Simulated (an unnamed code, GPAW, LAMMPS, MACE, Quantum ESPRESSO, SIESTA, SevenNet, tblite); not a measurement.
# Amorphous 28Y2O3-72Al2O3 (mol %) (90 atoms) in GPAW, part 2 of 2

Aim: run amorphous 28Y2O3-72Al2O3 (mol %) (90 atoms) in GPAW and see how near its forces come to a plane-wave reference.

Program: GPAW 26.7.0; the method stands at each step. Banners, paths, timers and routine set-up lines are dropped from the logs unmarked, and long logs keep their key lines alone; longer cuts are marked.

So far. Step 3 (PBE, LCAO sz(dzp), h 0.18 Å): Against the first run (50 %), the force difference from the reference is 116 %, with 450 basis functions against 1330: the smaller basis costs accuracy. Step 4 (RPBE, LCAO dzp, h 0.18 Å): Against the first run (50 %), the force difference from the reference is 58 %; the model has changed, so this is no error of the program alone.

## Step 5: PBE, LCAO dzp, h 0.22 Å

Method: Kohn-Sham DFT, PBE, PAW, atomic orbitals (dzp).

File run.py:

```python
import numpy as np
from ase.io import read
from gpaw import GPAW, FermiDirac

atoms = read("structure.xyz")
atoms.calc = GPAW(
    mode="lcao",
    basis="dzp",
    h=0.22,
    xc="PBE",
    kpts={"size": (1, 1, 1), "gamma": True},
    occupations=FermiDirac(0.05),
    maxiter=200,
    symmetry={"point_group": False},
    txt="gpaw.txt",
)
energy = atoms.get_potential_energy(force_consistent=True)
forces = atoms.get_forces()
print(f"energy {energy:.6f} eV")
print("forces (eV/A)")
for i, (a, f) in enumerate(zip(atoms, forces)):
    print(f"{i:4d} {a.symbol:2s} {f[0]:10.5f} {f[1]:10.5f} {f[2]:10.5f}")
print(f"Fermi level {atoms.calc.get_fermi_level():.4f} eV")
for k in range(len(atoms.calc.get_ibz_k_points())):
    for s in range(atoms.calc.get_number_of_spins()):
        e = atoms.calc.get_eigenvalues(kpt=k, spin=s)
        n = np.searchsorted(e, atoms.calc.get_fermi_level())
        print(f"k {k} spin {s} levels about the Fermi level:", np.round(e[max(n - 6, 0):n], 4).tolist(), "|", np.round(e[n:n + 6], 4).tolist())
```

File structure.xyz:

```xyz
90
Lattice="10.19357 0.00000 0.00000 0.00000 10.19357 0.00000 0.00000 0.00000 10.19357" Properties=species:S:1:pos:R:3 pbc="T T T"
[... 90 atom lines left out: the same atoms as in the first run ...]
```

Command:

```bash
$ OMP_NUM_THREADS=1 python run.py > output.txt
```

Log:

```text
energy -642.420760 eV
forces (eV/A)
   0 Y     0.35327   -0.18191    0.81372
   1 Y    -0.40879    0.08385   -0.19262
   2 Y     0.21112   -0.11434   -0.09249
   3 Y     0.48944   -0.18703   -0.76807
   4 Y     0.29039   -0.28422   -0.33991
   5 Y     0.63629    0.76528    0.33785
[...]
87 O     0.09654   -0.06114    1.05767
  88 O     0.47047   -0.09180    0.33368
  89 O     1.61746    0.09368   -0.01584
Fermi level 6.1378 eV
k 0 spin 0 levels about the Fermi level: [4.5248, 4.5449, 4.5773, 4.6218, 4.6686, 4.7422] | [8.6722, 9.3527, 9.5026, 9.7964, 9.9636, 9.9667]
```

gpaw.txt:

```text
Input parameters:
  mode=LCAO(),
  basis={'default': 'dzp'},
  h=0.22,
  kpts=MonkhorstPack(size=(1, 1, 1), gamma=True),
  maxiter=200,
  occupations=Occupations(name='fermi-dirac', width=0.05, fixmagmom=False),
[... lines left out ...]
  Fermi-Dirac:
[... lines left out ...]
convergence criteria:
- Maximum [total energy] change in last 3 cyles: 0.0005 eV / valence electron
[... lines left out ...]
Converged in 10 steps
[... lines left out ...]
  Free energy:    -642.420760
[... lines left out ...]
Fermi level: 6.138
[... lines left out ...]
|        ... |               |           |
|        311 |        12.885 |     0.000 |
Gap: 3.930 eV
Transition (v -> c):
  (s=0, k=0, n=255, [0.00, 0.00, 0.00]) -> (s=0, k=0, n=256, [0.00, 0.00, 0.00])
No difference between direct/indirect transitions
```

Against the reference:

| Quantity | Value |
| --- | --- |
| r.m.s. force component | 0.5805 eV/Å |
| r.m.s. difference of force components | 224.4 meV/Å |
| longest difference of force vectors | 713.5 meV/Å |
| force difference over r.m.s. force | 52.92 % |
| slope of forces against the reference's | 1.297 |
| correlation of force components | 0.9476 |
| gap (highest filled to lowest empty level) | 3.93 eV |
| gap difference | -0.0926 eV |
| energy less the same-level run's | 102.2 meV/atom |
| r.m.s. force difference from the same-level run | 94.16 meV/Å |

This is a coarse setting, run to see what it loses.

Against the first run (50 %), the force difference from the reference is 53 %: the grid matters here.

The forces add up to 2.3 eV/Å instead of zero, usually a sign of too coarse a grid.

## Step 6: Side by side

Differences are against the plane-wave reference, forces as r.m.s. over components; share is that over the reference's r.m.s. force, slope the least-squares factor from reference forces to these. Total energies of different programs have different zeros and aren't compared.

```
                                      run  Δ force, r.m.s. (meV/Å)  share (%)  slope  Δ gap (eV)  cores
                                reference                        -          -      -           -      4
             GPAW PBE, LCAO dzp, h 0.18 Å                      211       49.7  1.299     -0.0867      1
GPAW PBE, LCAO sz(dzp), h 0.18 Å (coarse)                      490        116  1.504      -0.534      1
            GPAW RPBE, LCAO dzp, h 0.18 Å                      244       57.6  1.341       0.041      1
    GPAW PBE, LCAO dzp, h 0.22 Å (coarse)                      224       52.9  1.297     -0.0926      1
```

Rows marked coarse were listed beforehand as settings not expected to be converged; some can still land near the reference.

Within one program, basis, potentials and functional, energies share a zero. Each run against its twin at the usual cutoff or grid and solver:

| run | twin | Δ energy (meV/atom) | Δ force, r.m.s. (meV/Å) |
| --- | --- | --- | --- |
| GPAW PBE, LCAO dzp, h 0.22 Å | LCAO dzp, h 0.18 Å | 102 | 94.2 |

## Step 7: Summary of results

```json
{"nearest in forces": "GPAW PBE, LCAO dzp, h 0.18 Å, 50 %"}
```

The PBE run in local orbitals, coarse settings apart, differs by 50 % (GPAW PBE, LCAO dzp, h 0.18 Å); basis, grid and potentials can all enter, and differences of this size make the forces unusable. Rows with another functional or a dispersion term differ by 58 % (GPAW RPBE, LCAO dzp, h 0.18 Å), which mixes the change of model with differences of basis and potentials. Runs with settings chosen to be coarse differ by 53 % (GPAW PBE, LCAO dzp, h 0.22 Å) to 116 % (GPAW PBE, LCAO sz(dzp), h 0.18 Å), their programs' other errors included. At the same functional, gaps differ from the reference's 4.02 eV by between -0.53 and -0.09 eV. The quench rate of 20 K/ps is many orders above laboratory rates, so the cell is likely richer in defects and strain than a real sample. The network of bonds at the start is that of the classical potential that made the cell, and needn't be the one that DFT or experiment would give. The reference's stress is far from hydrostatic: its diagonal is 6.5, 4.3, 7.6 GPa, compression counted positive. The reference's pressure of 6.1 GPa belongs to a cell and atoms that aren't relaxed at this level. The electronic-structure runs sample only Γ, in a cell whose shortest periodic width is 10 Å.

[Also dropped from logs without a mark: logging warnings of Python, and SIESTA's first energy breakdown and zero terms.]

[Logs are printed without paths, hosts, clocks, repeated set-up lines and the standing remarks that a program may print on its own settings, such as how far it seeks lower states.]

[Hosts, paths, dates, database ids (printed as entryN), source tags and the programs' standing remarks are cut or masked in the printed files.]

[This study's Quantum ESPRESSO runs used version 7.5.]
